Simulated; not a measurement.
**Scatterers in a linear Pb chain**

Which defect blocks the current most, and in which spin?

Method: DFT PBE, plane waves, PAW; relaxation of a chain's period, in the first sound run; inputs show where later runs differ.

### 1. The structure

The cell holds 1 atom: 1 Pb. Cell: a = 7.500 Å, b = 7.500 Å, c = 2.716 Å, α = 90.0°, β = 90.0°, γ = 90.0°. Vacuum lies along a and b. The structure's axis is c.

### 2. Relaxation of atoms and period

Band widths follow the bond lengths, so the chain is relaxed first. The atoms and the third cell vector are free; the box across stays fixed as vacuum. Moments are seeded so that a magnetic state can form if it lies lower. A Fermi-Dirac smearing is set since the result may be a metal. The pressure printed is a third of the stress's trace over the whole box, vacuum included; only the stress along the axis is relaxed.

The input, input.yaml:

```yaml
crystal:
  lattice:
    - [7.5, 0.0, 0.0]
    - [0.0, 7.5, 0.0]
    - [0.0, 0.0, 2.7156]
  atoms:
    - { symbol: Pb, position: [0.5, 0.5, 0.0], spin: 0.5 }
magnetization:
  spin_polarized: true
kpoints:
  mp_grid: { grid: [1, 1, 30] }
scf:
  occupations: { method: fermi_dirac, width: 0.05 }
hamiltonian:
  xc: pbe
relax:
  cell: { fix: [a, b, alpha, beta, gamma] }
  max_steps: 60
```

Run with:

```
$ dft run input.yaml --threads 4 --pin off --max-ram 8192MiB --backend cpu --events-out ev --progress --plain --runs-dir out
```

Numbers of over 12 decimals in the logs are rounded to 6 here.

What it wrote:

```text
Engine: dft, aarch64-unknown-linux-gnu
Pseudopotentials: kind: paw
Pseudopotential: Pb, paw, valence charge 14, recommended cutoff 420 eV (normal), Pb.paw
Functional definition: PBE
  parameter kappa = 0.804
  parameter beta = 0.066725
  exchange = pbe_x(kappa = kappa, mu = beta*pi^2/3)
  correlation = pbe_c(beta = beta)
Crystal: 1 atoms, lattice volume = 152.752 Å³
Basis set: ecut = 420 eV, 3033 PW (Γ), exchange–correlation on 108×108×40 points (8 copies of the dense FFT grid, shifted against one another)
Bands: 12, of which v1, the nominal top of the filled ones, is band 7 counted from 1 (6 counted from 0)
Symmetry: 16 space group operations
Space group: P4/mmm (ITA 123), of the structure as read, at distance tolerance 5.3e-5 Å
Magnetic group: BNS 123.339 (UNI 999), of the structure as read, at distance tolerance 5.3e-5 Å
k-points: 16 of 30
Non-local potential: Pb, projectors of the file, l = 0: 2, l = 1: 2, l = 2: 2, l = 3: 2
PAW form: soft (Blöchl's): semilocal exchange-correlation on the pseudo side does not see the compensation charge
PAW one-centre angular grid: Pb, 590 points (default); XC on 64 Gauss nodes
Initial density: superposition of atomic densities (neutral atoms: chi_scale 0, normalization atom)
Starting moments: Σ|m| = 0.5 μB on 1 of 1 site
Initial wavefunctions: pseudopotential atomic-orbital guess
Functional: x = pbe(κ = 0.804, μ = 0.219515), c = pbe(β = 0.066725)
iter 1 solved again at ethr=9.64e-4 eV; its pass at ethr=3.10e-3 eV (dr2=1.35e-1 eV) is discarded
SCF iter   1: F=—  HF=-11905.022314 eV  |F-HF|=—  |Δ(HF+E_count)|=         —  Δρ=9.67e-3 (↑9.67e-3 ↓8.80e-3)  dr2=1.36e-1  dr2_m=1.03e-1  M=0.059 μB ∫|m|=0.059 μB  β_m=0.30  ethr=9.64e-4  ⟨swp⟩=1.2  Hψ=3400  notcnv=0
preconditioner: auto → none  [insulator: Δε(μ)=0.178 eV  Ē_g=7.135 eV  σ=0.050 eV  W_gap=0.51  n_scr=12 (ndim 8)  ℏωp=5.0 eV  f_vac=0.596  D(μ)=0.93/eV (n_scr^D=4)  ε∞_Penn≈1.5]
SCF iter   2: F=—  HF=-11905.000939 eV  |F-HF|=—  |Δ(HF+E_count)|=   2.14e-2  Δρ=6.67e-3 (↑6.67e-3 ↓6.22e-3)  dr2=4.97e-2  dr2_m=5.17e-2  M=0.048 μB ∫|m|=0.048 μB  β_m=0.30  ethr=9.64e-4  ⟨swp⟩=2.2  Hψ=472  notcnv=0
SCF iter   3: F=—  HF=-11904.990061 eV  |F-HF|=—  |Δ(HF+E_count)|=   1.09e-2  Δρ=4.46e-3 (↑4.20e-3 ↓4.46e-3)  dr2=8.03e-4  dr2_m=2.60e-2  M=0.040 μB ∫|m|=0.040 μB  β_m=0.30  ethr=3.55e-4  ⟨swp⟩=3.2  Hψ=786  notcnv=0
SCF iter   4: F=—  HF=-11904.993681 eV  |F-HF|=—  |Δ(HF+E_count)|=   3.62e-3  Δρ=3.12e-3 (↑3.00e-3 ↓3.12e-3)  dr2=1.67e-4  dr2_m=1.30e-2  M=0.033 μB ∫|m|=0.033 μB  β_m=0.30  ethr=5.73e-6  ⟨swp⟩=1.6  Hψ=449  notcnv=0
SCF iter   5: F=—  HF=-11904.995570 eV  |F-HF|=—  |Δ(HF+E_count)|=   1.89e-3  Δρ=2.18e-3 (↑2.15e-3 ↓2.18e-3)  dr2=1.59e-6  dr2_m=6.56e-3  M=0.027 μB ∫|m|=0.027 μB  β_m=0.30  ethr=1.20e-6  ⟨swp⟩=2.3  Hψ=564  notcnv=0
SCF iter   6: F=—  HF=-11904.996504 eV  |F-HF|=—  |Δ(HF+E_count)|=   9.34e-4  Δρ=1.54e-3 (↑1.54e-3 ↓1.54e-3)  dr2=5.78e-8  dr2_m=3.31e-3  M=0.022 μB ∫|m|=0.023 μB  β_m=0.30  ethr=1.13e-8  ⟨swp⟩=2.6  Hψ=653  notcnv=0
SCF iter   7: F=—  HF=-11904.996996 eV  |F-HF|=—  |Δ(HF+E_count)|=   4.92e-4  Δρ=1.09e-3 (↑1.09e-3 ↓1.09e-3)  dr2=2.23e-8  dr2_m=1.67e-3  M=0.019 μB ∫|m|=0.019 μB  β_m=0.30  ethr=4.13e-10  ⟨swp⟩=3.7  Hψ=826  notcnv=0
Mixer restart at iter 7: flushing history
spin-set hold released at iteration 7 (site moments contracting): the magnetisation degrees of freedom join the quasi-Newton model from the next iteration; the mixer history was flushed
SCF iter   8: F=—  HF=-11904.997259 eV  |F-HF|=—  |Δ(HF+E_count)|=   2.63e-4  Δρ=7.78e-4 (↑7.78e-4 ↓7.78e-4)  dr2=1.18e-8  dr2_m=8.47e-4  M=0.015 μB ∫|m|=0.015 μB  β_m=0.65  ethr=1.59e-10  ⟨swp⟩=3.2  Hψ=736  notcnv=0
SCF iter   9: F=—  HF=-11904.997586 eV  |F-HF|=—  |Δ(HF+E_count)|=   3.27e-4  Δρ=4.04e-5 (↑4.04e-5 ↓4.04e-5)  dr2=2.10e-10  dr2_m=2.28e-6  M=0.005 μB ∫|m|=0.005 μB  β_m=0.82  ethr=8.46e-11  ⟨swp⟩=3.9  Hψ=920  notcnv=0
SCF iter  10: F=—  HF=-11904.997594 eV  |F-HF|=—  |Δ(HF+E_count)|=   7.80e-6  Δρ=2.15e-5 (↑2.15e-5 ↓2.15e-5)  dr2=5.56e-11  dr2_m=6.46e-7  M=0.003 μB ∫|m|=0.003 μB  β_m=0.91  ethr=1.50e-12  ⟨swp⟩=5.3  Hψ=1270  notcnv=0
SCF iter  11: F=—  HF=-11904.997598 eV  |F-HF|=—  |Δ(HF+E_count)|=   4.35e-6  Δρ=7.83e-7 (↑7.83e-7 ↓6.08e-7)  dr2=5.19e-10  dr2_m=5.77e-10  M=0.000 μB ∫|m|=0.000 μB  β_m=0.96  ethr=1.00e-12  ⟨swp⟩=5.3  Hψ=1286  notcnv=0
SCF iter  12: F=-11904.997598 eV  HF=-11904.997598 eV  |F-HF|=5.37e-10  |Δ(HF+E_count)|=   2.53e-9  Δρ=3.37e-7 (↑2.84e-7 ↓3.37e-7)  dr2=6.11e-10  dr2_m=1.11e-11  M=0.000 μB ∫|m|=0.000 μB  ethr=1.00e-12  ⟨swp⟩=3.4  Hψ=980  notcnv=0
WARN: the starting moments were not kept: the SCF closed with an absolute magnetisation of 8.0e-6 μB, where they sum to 0.5 μB in size (1 site). That is at most 0.1 of that sum. Measured as dr2_m measures the in/out step, that magnetisation stands 3.7e-12 eV from none, at or under the dr2_threshold of 1.0e-7 eV: it is no larger than a step whose dr2_m would equal this threshold. The system may hold no moment; this SC [...]
SCF 1 converged in 12 iterations: F = -11904.997598 eV  dr2 = 6.11e-10
  greatest PAW one-centre occupation: 0.979 electrons in one spin orbital (limit 2), on the Pb atom at site 0 (counted from 0), in its partial waves of l = 2
relax step   1: F+E_penalty+E_count = -11904.99759809 eV  Δ(F+E_penalty+E_count) = +0.000e0 eV  max|allowed force component| = 0.000e0 eV/Å  Δτ_max = 0.0000 Å  P = +1.337 GPa  Ω = 152.752 Å³  fix = [a, b, alpha, beta, gamma]  reactions: a +0.290, b +0.290 GPa  (12 SCF iters, dr2 threshold 1.00e-7 eV, accepted)
Crystal: 1 atoms, lattice volume = 160.199 Å³
Basis set: ecut = 420 eV, 3145 PW (Γ), exchange–correlation on 108×108×40 points (8 copies of the dense FFT grid, shifted against one another)
Initial density: handed on by an earlier stage of this run
Starting moments: Σ|m| = 0.5 μB on 1 of 1 site; this step starts from the density that it was given
Initial wavefunctions: those handed on with the density
iter 1 solved again at ethr=1.75e-5 eV; its pass at ethr=3.10e-3 eV (dr2=2.45e-3 eV) is discarded
SCF iter   1: F=—  HF=-11905.079591 eV  |F-HF|=—  |Δ(HF+E_count)|=         —  Δρ=6.10e-4 (↑6.10e-4 ↓5.77e-4)  dr2=2.60e-3  dr2_m=1.39e-4  M=-0.008 μB ∫|m|=0.008 μB  β_m=0.30  ethr=1.75e-5  ⟨swp⟩=1.8  Hψ=3478  notcnv=0
preconditioner: auto → none  [insulator: Δε(μ)=0.215 eV  Ē_g=17.741 eV  σ=0.050 eV  W_gap=0.67  n_scr=12 (ndim 8)  ℏωp=11.0 eV  f_vac=0.623  D(μ)=1.34/eV (n_scr^D=8)  ε∞_Penn≈1.4]
[...]
iter 5 did not close the SCF: its close was put off for a magnetic moment that had not settled (scf_convergence_deferred on its scf_iter line)
SCF iter   5: F=-11905.084600 eV  HF=-11905.084600 eV  |F-HF|=4.19e-8  |Δ(HF+E_count)|=   1.02e-7  Δρ=4.45e-6 (↑3.75e-6 ↓4.45e-6)  dr2=9.95e-8  dr2_m=8.05e-9  M=-0.000 μB ∫|m|=0.000 μB  β_m=0.80  ethr=7.14e-10  ⟨swp⟩=4.7  Hψ=1230  notcnv=0
iter 6 did not close the SCF: its close was put off for a magnetic moment that had not settled (scf_convergence_deferred on its scf_iter line)
SCF iter   6: F=-11905.084600 eV  HF=-11905.084600 eV  |F-HF|=3.82e-9  |Δ(HF+E_count)|=   9.14e-9  Δρ=1.82e-6 (↑1.22e-6 ↓1.82e-6)  dr2=7.07e-9  dr2_m=2.71e-9  M=-0.000 μB ∫|m|=0.000 μB  β_m=0.90  ethr=7.10e-10  ⟨swp⟩=2.1  Hψ=1286  notcnv=0
iter 7 did not close the SCF: its close was put off for a magnetic moment that had not settled (scf_convergence_deferred on its scf_iter line)
SCF iter   7: F=-11905.084600 eV  HF=-11905.084600 eV  |F-HF|=8.22e-10  |Δ(HF+E_count)|=   1.16e-8  Δρ=5.73e-7 (↑5.47e-7 ↓5.73e-7)  dr2=2.48e-10  dr2_m=4.17e-10  M=-0.000 μB ∫|m|=0.000 μB  β_m=0.95  ethr=5.05e-11  ⟨swp⟩=1.8  Hψ=1144  notcnv=0
SCF iter   8: F=-11905.084600 eV  HF=-11905.084600 eV  |F-HF|=1.64e-11  |Δ(HF+E_count)|=   2.06e-9  Δρ=8.15e-8 (↑6.93e-8 ↓8.15e-8)  dr2=1.96e-12  dr2_m=8.08e-12  M=-0.000 μB ∫|m|=0.000 μB  ethr=1.77e-12  ⟨swp⟩=1.0  Hψ=1172  notcnv=0
the starting moments were not kept: the SCF closed with an absolute magnetisation of 1.0e-5 μB, where they sum to 0.5 μB in size (1 site). That is at most 0.1 of that sum. Measured as dr2_m measures the in/out step, that magnetisation stands 1.1e-11 eV from none, at or under the dr2_threshold of 1.0e-7 eV: it is no larger than a step whose dr2_m would equal this threshold.
SCF 3 converged in 8 iterations: F = -11905.084600 eV  dr2 = 1.96e-12
relax step   3: F+E_penalty+E_count = -11905.08460008 eV  Δ(F+E_penalty+E_count) = -5.375e-3 eV  max|allowed force component| = 0.000e0 eV/Å  Δτ_max = 0.0000 Å  P = +0.311 GPa  Ω = 161.922 Å³  energy of the carried Pulay correction = -2.682e-4 eV  fix = [a, b, alpha, beta, gamma]  reactions: a +0.283, b +0.283 GPa  (8 SCF iters, dr2 threshold 1.00e-7 eV, accepted)
[...]
relax step   4: F+E_penalty+E_count = -11905.08720929 eV  Δ(F+E_penalty+E_count) = -2.609e-3 eV  max|allowed force component| = 0.000e0 eV/Å  Δτ_max = 0.0000 Å  P = +0.186 GPa  Ω = 164.197 Å³  energy of the carried Pulay correction = -3.313e-4 eV  fix = [a, b, alpha, beta, gamma]  reactions: a +0.277, b +0.277 GPa  (8 SCF iters, dr2 threshold 1.00e-7 eV, accepted)
Initial wavefunctions: pseudopotential atomic-orbital guess (no wavefunctions were taken with the density)
iter 1 solved again at ethr=4.55e-7 eV; its pass at ethr=3.10e-3 eV (dr2=6.36e-5 eV) is discarded
SCF iter   1: F=—  HF=-11905.087481 eV  |F-HF|=—  |Δ(HF+E_count)|=         —  Δρ=2.06e-5 (↑2.06e-5 ↓2.06e-5)  dr2=5.03e-7  dr2_m=1.72e-12  M=-0.000 μB ∫|m|=0.000 μB  β_m=0.30  ethr=4.55e-7  ⟨swp⟩=3.1  Hψ=3816  notcnv=0
preconditioner: auto → none  [insulator: Δε(μ)=0.245 eV  Ē_g=17.510 eV  σ=0.050 eV  W_gap=0.78  n_scr=12 (ndim 8)  ℏωp=10.8 eV  f_vac=0.620  D(μ)=1.39/eV (n_scr^D=8)  ε∞_Penn≈1.4]
SCF iter   2: F=—  HF=-11905.087483 eV  |F-HF|=—  |Δ(HF+E_count)|=   1.65e-6  Δρ=1.38e-5 (↑1.38e-5 ↓1.38e-5)  dr2=1.95e-7  dr2_m=1.23e-12  M=-0.000 μB ∫|m|=0.000 μB  β_m=0.53  ethr=3.59e-9  ⟨swp⟩=2.6  Hψ=627  notcnv=0
SCF iter   3: F=—  HF=-11905.087487 eV  |F-HF|=—  |Δ(HF+E_count)|=   4.41e-6  Δρ=2.45e-6 (↑2.44e-6 ↓2.45e-6)  dr2=5.78e-9  dr2_m=3.11e-13  M=-0.000 μB ∫|m|=0.000 μB  β_m=0.56  ethr=1.40e-9  ⟨swp⟩=3.0  Hψ=622  notcnv=0
SCF iter   4: F=—  HF=-11905.087488 eV  |F-HF|=—  |Δ(HF+E_count)|=   8.82e-7  Δρ=2.99e-7 (↑2.94e-7 ↓2.99e-7)  dr2=1.70e-10  dr2_m=1.12e-13  M=-0.000 μB ∫|m|=0.000 μB  β_m=0.63  ethr=4.13e-11  ⟨swp⟩=3.0  Hψ=674  notcnv=0
SCF iter   5: F=—  HF=-11905.087495 eV  |F-HF|=—  |Δ(HF+E_count)|=   7.25e-6  Δρ=6.24e-8 (↑6.10e-8 ↓6.24e-8)  dr2=1.75e-11  dr2_m=4.25e-14  M=-0.000 μB ∫|m|=0.000 μB  β_m=0.66  ethr=1.21e-12  ⟨swp⟩=3.8  Hψ=733  notcnv=0
SCF iter   6: F=-11905.087495 eV  HF=-11905.087495 eV  |F-HF|=5.28e-11  |Δ(HF+E_count)|=  5.18e-10  Δρ=1.71e-8 (↑1.66e-8 ↓1.71e-8)  dr2=1.53e-12  dr2_m=1.76e-14  M=-0.000 μB ∫|m|=0.000 μB  ethr=1.00e-12  ⟨swp⟩=5.3  Hψ=1293  notcnv=0
the starting moments were not kept: the SCF closed with an absolute magnetisation of 5.5e-7 μB, where they sum to 0.5 μB in size (1 site). That is at most 0.1 of that sum. Measured as dr2_m measures the in/out step, that magnetisation stands 1.8e-14 eV from none, at or under the dr2_threshold of 1.0e-11 eV: it is no larger than a step whose dr2_m would equal this threshold.
SCF 5 converged in 6 iterations: F = -11905.087495 eV  dr2 = 1.53e-12
relax step   5: F+E_penalty+E_count = -11905.08749513 eV  Δ(F+E_penalty+E_count) = -2.858e-4 eV  max|allowed force component| = 0.000e0 eV/Å  Δτ_max = 0.0000 Å  P = +0.186 GPa  Ω = 164.197 Å³  fix = [a, b, alpha, beta, gamma]  reactions: a +0.277, b +0.277 GPa  stress off target by 2.91e-3 GPa on what of the cell is left free  SCF on the basis re-selected at this cell (its energy is not comparable with the rows above)  (6 SCF iters)
basis re-selected at this cell: Δ(F+E_penalty+E_count) = -2.858e-4 eV, ΔP = +0.000 GPa vs the last step (what re-selecting the basis moved, of the pressure what is left beyond the Pulay correction that the steps carried, after the strain that the cell walked since its last selection, with what the two solves' SCF thresholds leave and, on support functions, any second-order correction that the steps lacked; it is no measure of the basis error at this ecutwfc). This SCF's stress stands 2.91e-3 GPa from its target on what of the cell is left free (relax.cell.stress_tol is 5.00e-2 GPa) and its largest allowed force component is 0.00e0 eV/Å (relax.f_tol is 1.00e-2 eV/Å): [rest of the remark cut]
SCF converged after 6 iterations
Magnetization: -0.0000 μB (7.0000 up, 7.0000 down)
Absolute magnetization: 0.0000 μB (∫|ρ↑−ρ↓|, with the PAW one-centre terms)
Spin contamination: 0.0000 ħ² per cell (⟨S²⟩ above its minimum at these occupations)
Per-site moments (μB) at R_I (Å): [(-1.6327059016892974e-7, 1.204115)]
Free energy (F): -11905.087495 eV
Harris-Foulkes:  -11905.087495 eV  (|F-HF|=5.28e-11)
Internal energy: -11905.075672 eV  (E = F + TS)
E sigma→0 (E₀):  -11905.081584 eV
Entropy (-TS):   -0.011823 eV (-11.823 meV/atom)
Fermi energy:    -1.293028 eV
--- Per-component energies (eV) ---
  E_band       = -203.963844
  E_kinetic    = 288.437205
  E_local      = -2525.919939  (includes V_loc(G=0)·N_el)
  E_nonlocal   = 349.482322
  E_hartree    = 1074.962952
  E_xc         = -219.146754
  E_vxc        = -130.238161  (∫ρ·V_xc dr)
  E_paw        = -10406.067035  (= ΣΔE_a)
  E_vpaw       = -335.651219  (= ΣTr[D̂ρ^β])
  E_aug_tail   = 0.000048  (compensation charges beyond the density's cutoff)
  E_ewald      = -466.824473
  E_smearing   = -0.011823  (= −TS)
  E_closure    = 0.000000  (closes the sum)
  Σ components = -11905.087495   (vs F -11905.087495, Δ=0.00e0)
--- Forces (eV/Å), atoms counted from 1 ---
  atom   1  Pb     0.00000000     0.00000000     0.00000000
  max |Σ_I F_I| component: 1.26e-29 eV/Å
--- Stress (GPa, compression-positive) ---
        0.277297       0.000000       0.000000
        0.000000       0.277297       0.000000
        0.000000       0.000000       0.002906
  P = ⅓ Tr σ = 0.1858 GPa (1.858 kbar)
--- Relaxed structure (4 steps of the walk, 4 accepted, 1 SCFs on fresh bases) ---
  F+E_penalty+E_count = -11905.08749513 eV   max|allowed force component| = 0.000e0 eV/Å   (the final SCF, on the basis selected at the relaxed cell)
  cell:  # Å, volume = 164.1975 Å³
    - [7.5, 0, 0]
    - [0, 7.5, 0]
    - [0, 0, 2.919066]
  atoms:
    - { symbol: Pb, position: [0.5, 0.5, 0] }
```

It took 7.5 s on 4 threads of Arm Neoverse V1, shared host; peak memory 0.42 GiB; 27 s of CPU time.

The steps of the relaxation:

```
step  energy less that of the first step (eV)  largest force component (eV/Å)  pressure (GPa)  volume (Å³)
   1                                   0.0000                          0.0000            1.34       152.75
   2                                  -0.0816                          0.0000            0.41       160.20
   3                                  -0.0870                          0.0000            0.31       161.92
   4                                  -0.0896                          0.0000            0.19       164.20
  5*                                  -0.0899                          0.0000            0.19       164.20
```

Relaxation steps marked * repeat the geometry before them on a plane-wave basis chosen anew for their cell, so energy and pressure can jump there.

```
cell as run  before  after  change
      c (Å)   2.716  2.919  +7.5 %
```

The relaxed structure:

```xyz
1
Lattice="7.5000 0.0000 0.0000 0.0000 7.5000 0.0000 0.0000 0.0000 2.9191" Properties=species:S:1:pos:R:3
Pb    3.7500    3.7500    0.0000
```

This step gave:

- energy at zero smearing: -11905.0816 eV
- cell length along the wire: 2.919 Å

The cell's length comes to 2.919 Å with no moment.

(Part 1 of 4 ends here.)

[Logs are printed without paths, hosts, clocks, repeated set-up lines and the standing remarks that a program may print on its own settings, such as how far it seeks lower states.]

[Hosts, paths, dates, database ids (printed as entryN), source tags and the programs' standing remarks are cut or masked in the printed files.]
